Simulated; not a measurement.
## SrZrO3 (model cell, started as cubic perovskite with Zr in the octahedra), mode at q = (0.25, -0.5, -0.5) of 177.1i cm⁻¹, pattern of space group no. 140: energy from the parent against largest atomic shift, fitted and tested on a withheld row

System: SrZrO3 (model cell, started as cubic perovskite with Zr in the octahedra), mode at q = (0.25, -0.5, -0.5) of 177.1i cm⁻¹, pattern of space group no. 140, 4 Sr, 4 Zr and 12 O in the cell. Cell as run: a = 5.840, b = 5.840, c = 9.235 Å, angles 71.6, 71.6, 90.0°, 20 atoms. From the study “SrZrO3 (model cell, started as cubic perovskite with Zr in the octahedra): a soft mode frozen in”.

Method: DFT PBEsol, scalar-relativistic, plane waves, PAW; PAW set soft_1. Settings shared by all rows: cutoff 420 eV. Each path keeps the symmetry of its pattern, so a lower phase may lie along a pattern not tried. The starting cell was built on a prototype and not taken from a measurement, so the phase need not exist.

The table, with one value held back:

```tsv
largest atomic shift (Å)	energy from the parent (meV/atom)
0	0.00
0.04	-0.59
0.08	-2.32
0.14	-6.82
0.22	?
0.32	-26.98
0.45	-34.66
0.6	-14.82
```

Fit the rows given and predict the energy from the parent at largest atomic shift = 0.22 Å.

**Law.** Measured from the parent, where it is zero, the energy is expanded in even powers of the amplitude, as for a mode whose two signs are alike. In symbols, E = c2 u² + c4 u⁴ + c6 u⁶, with energy from the parent in meV/atom.

**Fit.** Least squares on 6 rows gives c2 = -366.363, c4 = 1042.37 and c6 = -386.253.

```tsv
largest atomic shift (Å)	computed	fit	computed − fit
0.04	-0.59	-0.584	-0.006
0.08	-2.32	-2.302	-0.018
0.14	-6.82	-6.783	-0.037
0.32	-26.98	-27.000	0.020
0.45	-34.66	-34.652	-0.008
0.6	-14.82	-14.821	0.001
```

The quadratic term is negative, so the parent is unstable along this mode; the fit's minimum lies at u = 0.444 Å, 34.7 meV/atom down.

**Prediction.** At largest atomic shift = 0.22 Å the law predicts -15.334 meV/atom. The computed value is -15.37 meV/atom, 0.036 below the prediction (0.2 % of it). The row lies between fitted rows, so this is an interpolation. The miss is 1.9 times the rms residual of the fit, 0.019.

Wall times in the study that this comes from, which may hold more runs than are used here (PBEsol, SrZrO3, cutoff 420 eV), all on 4 threads of Arm Neoverse V1, shared host:

| run | atoms | k-mesh | q-mesh | runs | wall time |
| --- | --- | --- | --- | --- | --- |
| SCF | 5 | 4×4×4 | – | 1 | 1.2 s |
| cell relaxation | 5 | 6×6×6 | – | 1 | 1.9 s |
| cell relaxation | 5 | 8×8×8 | – | 1 | 4 s |
| DFPT phonons | 5 | 8×8×8 | – | 1 | 57 s |
| DFPT phonons | 5 | 8×8×8 | 4×4×4 | 1 | 12 min |
| SCF | 10 | 6×6×6 | – | 24 | 2.2 to 6.6 s each |
| cell relaxation | 10 | 6×6×6 | – | 6 | 8.8 to 64 s each |
| DFPT phonons | 10 | 6×6×6 | – | 3 | 5 to 8.6 min each |
| SCF | 20 | 4×4×4 | – | 8 | 8.6 to 14 s each |

[Logs are printed without paths, hosts, clocks, repeated set-up lines and the standing remarks that a program may print on its own settings, such as how far it seeks lower states.]

[Hosts, paths, dates, database ids (printed as entryN), source tags and the programs' standing remarks are cut or masked in the printed files.]
